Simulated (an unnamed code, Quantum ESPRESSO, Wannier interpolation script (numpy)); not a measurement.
# Berry curvature and Hall response of free-standing square Ni monolayer, spacing 2.629 A, part 2 of 3

How large a transverse current does the Berry curvature of free-standing square Ni monolayer, spacing 2.629 A drive, and how does it follow the filling?

unnamed code; PBE, plane waves, spinors with spin–orbit coupling; Wannier interpolation.

So far. Step 2 (SCF on spinors): The run ends ferromagnetic, in the typed pattern.

## (4) Sums over the zone

Level of this step: Wannier interpolation of PBE plane-wave DFT on spinors with spin-orbit coupling, norm-conserving fully relativistic potentials; rigid bands, intrinsic parts; majority spin along the axis (Wannier interpolation script (numpy)).

Now the model is summed over the zone. Several meshes show the convergence; the finer ones use the symmetry of the state to skip equivalent points.

A script picks the subspace from the projections, lowers the spread by a short descent, and takes spin and orbital operators from the orthonormalised projections. Pairs of states closer than 0.02 eV are damped in the spin and orbital sums (the key broadening serves the optics alone). Meshes are rounded to multiples of the Wannier mesh, and the results are averaged over the point group, which imposes its zeros and equalities. The tops of the windows are set anew from the energies on the Wannier mesh. The cell holds 14.0 Å along the normal, vacuum included. Logs give S/cm of that cell; tables and results give the sheet's conductance, and components with a current or field along the normal have no meaning. The axis is that of the majority spin, which the programs print as a positive magnetization.

berry.in

```
seed = w
model = projections
fermi_energy = -2.31593
temperature = 200
threads = 2
electrons = 10
moments = -0.000 -0.000 0.988
meshes = 60 60 1  135 135 1  200 200 1
reduce_mesh = true
outer_window = -6.74 35.18
frozen_window = -6.74 0.68
subspace_iterations = 15
spread_steps = 150
start = atomic
broadening = 0.2
plane = -0.5 -0.5 -0.0  1 0 0  0 1 0
plane_points = 61
node_window = 0.2
node_mesh = 14
tight_binding_limit = true
bands_file = bands.tsv
path = 0 0 0  0 0.5 0  0.5 0.5 0  0 0 0
check_window = 1.5
```

On the command line:

```
python berry.py berry.in
```

What it wrote:

```text
Wannier interpolation of Berry-phase quantities

 bands 118, functions 18, k-points 25 (5 5 1), neighbours 6
 states in the outer window: 100 to 109; frozen: 10 to 14
 subspace: Omega_I = 12.4770 A^2 after 15 iterations; least singular value of the projections 1.46e-01; spread descent 43 steps; share on the trial orbitals 0.9614
 total spread 19.9278 A^2
   n      centre (A)                     spread (A^2)
   1    0.0000    0.0000    7.0001     1.6802
   2    0.0000    0.0000    6.9998     1.6969
   3    0.0000    0.0000    6.9999     2.4906
   4    0.0000    0.0000    7.0002     2.5184
   5    0.0000    0.0000    7.0000     1.7314
   6    0.0000    0.0000    7.0000     1.7586
[...]
sums are averaged over 16 operations of the point group (8 with time reversal)
 Fermi level of the model for 10 electrons at 200 K: -2.3184 eV (-2 meV from the typed one)

 bands on the path within 1.5 eV of the Fermi level: miss against the run's own, r.m.s. 8.1 meV, largest 54 meV (686 levels)
 model ready after 2 s

 anomalous Hall conductivity at the Fermi level (S/cm)
   mesh            T = 0: yz          zx          xy    |  T: yz          zx          xy       seconds   points summed
   60   60    1          0.0         0.0       212.3  |         0.0         0.0       212.7       0.9      3600
  135  135    1          0.0         0.0       211.7  |         0.0         0.0       212.2       0.7      2625
  200  200    1          0.0         0.0       210.3  |         0.0         0.0       211.9       1.4      5775
 mesh 60 60 1: spin Hall z:xy x:yz y:zx      91.6       0.6       2.5; orbital      83.2     -89.5    -280.2; Nernst   0.000   0.000   0.071
 mesh 135 135 1: spin Hall z:xy x:yz y:zx      91.9       0.6       2.5; orbital      81.7     -89.6    -279.5; Nernst   0.000   0.000   0.054
 mesh 200 200 1: spin Hall z:xy x:yz y:zx      91.7       0.6       2.5; orbital      82.9     -89.5    -279.4; Nernst   0.000   0.000   0.058
 without the off-diagonal position elements, mesh 135 135 1, at T:         0.0         0.0       210.4
 largest part removed by the averaging on the shifted mesh 60 60 1 (noise of model and mesh): ahc 0, shc 0, ohc 7

 at the Fermi level, T = 200 K: states below 10.000, density of states 2.984 /eV a cell
 anomalous Nernst conductivity yz zx xy (A/(m K)):     0.000     0.000     0.058
 plasma energies xx yy zz (eV):    3.264    3.264    0.000
 spin moment of the model (muB):    0.000    0.000    0.985
 orbital moment about the atoms (muB):   0.0000   0.0000   0.1496
 spin Hall conductivity ((hbar/e) S/cm); rows current, columns field
   x         0.0        0.0        0.0
             0.0        0.0        0.6
             0.0       -2.5        0.0
   y         0.0        0.0       -0.6
             0.0        0.0        0.0
             2.5        0.0        0.0
   z         0.0       91.7        0.0
           -91.7        0.0        0.0
             0.0        0.0        0.0
 orbital (atom-centred) Hall conductivity ((hbar/e) S/cm); rows current, columns field
   x         0.0        0.0        0.0
             0.0        0.0      -89.5
             0.0      279.4        0.0
   y         0.0        0.0       89.5
             0.0        0.0        0.0
          -279.4        0.0        0.0
   z         0.0       82.9        0.0
           -82.9        0.0        0.0
             0.0        0.0        0.0
[...]
curvature map on 61 x 61 points: largest |Omega| x y z (A^2)        0.0        0.0       57.9

 touching points of neighbouring bands within 0.2 eV: 16 found (0 s; the search isn't exhaustive)
    k (fractional)              lower band  E-EF (eV)  Chern number
  -0.1412  -0.1272   0.0000       11       0.081 line or unresolved
   0.1034  -0.1372   0.0000       11       0.117 line or unresolved
  -0.1372   0.1034   0.0000       11       0.117 line or unresolved
  -0.2056   0.2351   0.0000       11      -0.093 line or unresolved
   0.2351  -0.2056   0.0000       11      -0.093 line or unresolved
   0.1187   0.1410   0.0000       11       0.092 line or unresolved
   0.2071   0.2322   0.0000       11      -0.094 line or unresolved
  -0.2229  -0.2129   0.0000       11      -0.096 line or unresolved
  -0.3133  -0.1589   0.0000       11       0.028 line or unresolved
  -0.1589  -0.3133   0.0000       11       0.028 line or unresolved
  -0.4989   0.2395   0.0000        9      -0.163 line or unresolved
   0.2395  -0.4988   0.0000        9      -0.163 line or unresolved
   0.3669   0.0992   0.0000       11       0.188 line or unresolved
   0.0992   0.3669   0.0000       11       0.188 line or unresolved
  -0.2420  -0.4555   0.0000        9      -0.172 line or unresolved
  -0.4556  -0.2420   0.0000        9      -0.172 line or unresolved

 done after 6 s
```

The job ended after 6.7 s (2 threads of Arm Neoverse V2, shared host; peak memory 0.21 GiB).

The model follows the run's bands within 1.5 eV of the Fermi energy to 8.1 meV r.m.s. and 54 meV at worst, inside the 50 and 400 meV that were set as limits.

Wannier model against the run's bands. The electronic bands at the labelled points (eV, zero at the Fermi level of the self-consistent run; # counts the bands kept):

```csv
point,#6,#7,#8,#9,#10,#11,#12,#13
Γ,-1.23,-1.11,-0.97,-0.79,0.17,0.26,0.29,1.48
0.53 of the way,-1.21,-1.11,-1.10,-0.61,-0.53,-0.05,0.27,3.90
X,-1.05,-0.84,-0.32,-0.28,0.31,1.40,1.46,3.16
0.53 of the way,-0.92,-0.69,-0.56,-0.24,-0.13,3.92,4.00,4.01
M,-0.60,-0.56,-0.41,-0.10,0.59,6.32,6.35,6.46
0.53 of the way,-1.25,-1.01,-0.79,-0.48,-0.45,-0.13,-0.07,6.60
Γ,-1.23,-1.11,-0.97,-0.79,0.17,0.26,0.29,1.48
```

The same for DFT:

```csv
point,#6,#7,#8,#9,#10,#11,#12,#13
Γ,-1.23,-1.11,-0.98,-0.79,0.17,0.26,0.29,1.48
X,-1.06,-0.85,-0.32,-0.28,0.31,1.44,1.48,3.04
M,-0.60,-0.56,-0.41,-0.10,0.60,6.01,6.05,6.14
Γ,-1.23,-1.11,-0.98,-0.79,0.17,0.26,0.29,1.48
```

On the meshes from coarse to fine the Hall conductance at 200 K reads 0.769, 0.767 and 0.766 e²/h. The last step changes it by under 1 %, so at the Fermi energy the sum has settled for this model.

On the meshes from coarse to fine the spin Hall component z:xy at 200 K reads 0.331, 0.332 and 0.331 (hbar/e) e²/h. The last step changes it by under 1 %, so at the Fermi energy the sum has settled for this model.

T = 200 K, mesh [200, 200, 1]. Anomalous Hall conductivity, xy against shift of the Fermi energy, zero at the neutral filling:

```csv
shift of the Fermi energy (eV),"anomalous Hall conductivity, xy (e²/h)"
-1.50,-0.541
-1.40,-2.48
-1.30,-2.49
-1.20,-0.815
-1.10,-1.52
-1.00,-1.68
-0.90,-0.062
-0.80,-0.496
-0.65,0.023
-0.55,0.199
-0.45,0.535
-0.35,1.04
-0.25,1.09
-0.15,1.51
-0.05,0.835
0.00,0.766
0.05,0.786
0.15,0.936
0.25,0.547
0.35,0.24
0.45,0.128
0.55,0.101
0.65,0.084
0.80,0.065
0.90,0.056
1.00,0.048
1.10,0.042
1.20,0.037
1.30,0.033
1.40,0.028
1.50,0.025
```

T = 200 K, mesh [200, 200, 1]. Spin Hall conductivity, z:xy against shift of the Fermi energy, zero at the neutral filling:

```csv
shift of the Fermi energy (eV),"spin Hall conductivity, z:xy ((hbar/e) e²/h)"
-1.50,-0.167
-1.35,0.495
-1.20,-0.252
-1.05,-0.98
-0.95,-0.794
-0.80,0.017
-0.65,0.113
-0.50,0.033
-0.35,0.492
-0.20,0.681
-0.05,0.354
0.00,0.331
0.05,0.338
0.20,0.254
0.35,0.045
0.50,0.081
0.65,0.069
0.80,0.058
0.95,0.05
1.05,0.045
1.20,0.039
1.35,0.033
1.50,0.028
```

The orbital current is built from atom-centred L of all projected shells; its size, and at times its sign, hang on that choice and on the model.

T = 200 K, mesh [200, 200, 1]. Orbital Hall conductivity, z:xy against shift of the Fermi energy, zero at the neutral filling:

```csv
shift of the Fermi energy (eV),"orbital Hall conductivity, z:xy ((hbar/e) e²/h)"
-1.50,2.84
-1.40,2.65
-1.35,2.56
-1.25,2.02
-1.20,2.26
-1.10,0.814
-1.00,0.605
-0.95,0.679
-0.85,0.58
-0.75,0.129
-0.70,0.304
-0.60,0.781
-0.55,1.26
-0.45,1.38
-0.35,1.14
-0.30,1.37
-0.20,1.18
-0.10,0.621
-0.05,0.407
0.00,0.3
0.05,0.231
0.10,0.143
0.20,-0.281
0.30,-0.65
0.35,-0.604
0.45,-0.553
0.55,-0.521
0.60,-0.506
0.70,-0.473
0.75,-0.456
0.85,-0.422
0.95,-0.387
1.00,-0.368
1.10,-0.327
1.20,-0.28
1.25,-0.252
1.35,-0.18
1.40,-0.128
1.50,-0.005
```

Sign(Ω) log10(1 + |Ω|/Å²), Ω along z of the filled states over k along [1.0, 0.0, 0.0] and k along [0.0, 1.0, 0.0].

Values, 12 rows by 16 columns, each cell a mean:
```
 0.03  0.04  0.13 -0.02 -0.02 -0.01 -0.07 -0.19 -0.19 -0.07 -0.01 -0.02 -0.02  0.13  0.04  0.03
 0.08  0.15  0.06 -0.08 -0.12 -0.24 -0.35 -0.51 -0.51 -0.35 -0.24 -0.12 -0.08  0.06  0.15  0.08
 0.02 -0.02 -0.13 -0.32 -0.25 -0.11 -0.04 -0.02 -0.02 -0.04 -0.11 -0.25 -0.32 -0.13 -0.02  0.02
-0.01 -0.05 -0.30 -0.18 -0.01 -0.10 -0.16 -0.13 -0.13 -0.16 -0.10 -0.01 -0.18 -0.30 -0.05 -0.01
-0.02 -0.12 -0.31 -0.03 -0.11 -0.47 -0.70 -0.36 -0.36 -0.70 -0.47 -0.11 -0.03 -0.31 -0.12 -0.02
-0.13 -0.58 -0.18 -0.02 -0.10 -0.37 -0.25  0.00  0.00 -0.25 -0.37 -0.10 -0.02 -0.18 -0.58 -0.13
-0.13 -0.58 -0.18 -0.02 -0.10 -0.37 -0.25  0.00  0.00 -0.25 -0.37 -0.10 -0.02 -0.18 -0.58 -0.13
-0.02 -0.12 -0.31 -0.03 -0.11 -0.47 -0.70 -0.36 -0.36 -0.70 -0.47 -0.11 -0.03 -0.31 -0.12 -0.02
-0.01 -0.05 -0.30 -0.18 -0.01 -0.10 -0.16 -0.13 -0.13 -0.16 -0.10 -0.01 -0.18 -0.30 -0.05 -0.01
 0.02 -0.02 -0.13 -0.32 -0.25 -0.11 -0.04 -0.02 -0.02 -0.04 -0.11 -0.25 -0.32 -0.13 -0.02  0.02
 0.08  0.15  0.06 -0.08 -0.12 -0.24 -0.35 -0.51 -0.51 -0.35 -0.24 -0.12 -0.08  0.06  0.15  0.08
 0.03  0.04  0.13 -0.02 -0.02 -0.01 -0.07 -0.19 -0.19 -0.07 -0.01 -0.02 -0.02  0.13  0.04  0.03
```
Columns: k along [1.0, 0.0, 0.0] from -0.5 to 0.5; rows upwards: k along [0.0, 1.0, 0.0] from -0.5 to 0.5.

## (5) The same on the program's own minimised functions

The Hall conductivity doesn't hang on the choice of functions if both span the same states, so a second set is a check.

berry.in

```
seed = w
model = tb_file
fermi_energy = -2.31593
temperature = 200
threads = 2
electrons = 10
moments = -0.000 -0.000 0.988
meshes = 60 60 1  135 135 1
all_quantities = false
reduce_mesh = true
bands_file = bands.tsv
path = 0 0 0  0 0.5 0  0.5 0.5 0  0 0 0
check_window = 1.5
```

On the command line:

```
python berry.py berry.in
```

What it wrote:

```text
Wannier interpolation of Berry-phase quantities

 model read from w_tb: 18 functions, 25 lattice vectors, mesh 5 5 1
 total spread 16.0702 A^2
   n      centre (A)                     spread (A^2)
   1   -0.0015    0.0013    6.1841     1.3711
   2    0.0029   -0.0032    6.1709     1.3748
   3    0.0016   -0.0015    7.8159     1.3711
   4   -0.0029    0.0031    7.8291     1.3748
   5    0.0000    0.0000    7.0000     0.4504
   6    0.0000    0.0000    7.0000     0.4896
[...]
sums are averaged over 16 operations of the point group (8 with time reversal)
 Fermi level of the model for 10 electrons at 200 K: -2.3150 eV (+1 meV from the typed one)

 bands on the path within 1.5 eV of the Fermi level: miss against the run's own, r.m.s. 10.5 meV, largest 65 meV (688 levels)
 model ready after 0 s

 anomalous Hall conductivity at the Fermi level (S/cm)
   mesh            T = 0: yz          zx          xy    |  T: yz          zx          xy       seconds   points summed
   60   60    1          0.0         0.0       204.2  |         0.0         0.0       204.5       0.4      3600
  135  135    1          0.0         0.0       203.3  |         0.0         0.0       205.3       0.3      2625
 largest part removed by the averaging on the shifted mesh 60 60 1 (noise of model and mesh): ahc 0

 at the Fermi level, T = 200 K: states below 10.002, density of states 2.909 /eV a cell
 anomalous Nernst conductivity yz zx xy (A/(m K)):     0.000     0.000     0.047

[...]
done after 1 s
```

Wall time 1.1 s (2 threads); peak memory 0.08 GiB; 1.8 s of CPU time.

This step gave:

* miss along the path near the Fermi energy, r.m.s.: 0.01046 eV
* total spread: 16.07 Å²

On the same mesh the Hall value goes from 0.767 to 0.742 e²/h, a change of 3.3 %, so on this mesh it hardly hangs on this choice. The Nernst value goes from 0.075 to 0.067 nA/K.

(Continued in part 3 of 3.)

[Logs and program files are shortened in this print: banners, set-up blocks, solver, clock and traceback lines can be left out without a mark of their own.]

[Logs are printed without paths, hosts, clocks, repeated set-up lines and the standing remarks that a program may print on its own settings, such as how far it seeks lower states.]

[Hosts, paths, dates, database ids (printed as entryN), source tags and the programs' standing remarks are cut or masked in the printed files.]

[Where a cell is said to come from a database of computed structures, the database is the Materials Project.]

[Lattice constants of own cells that a recipe calls measured were typed without a cited source.]

[This study's Quantum ESPRESSO runs used version 7.5.]
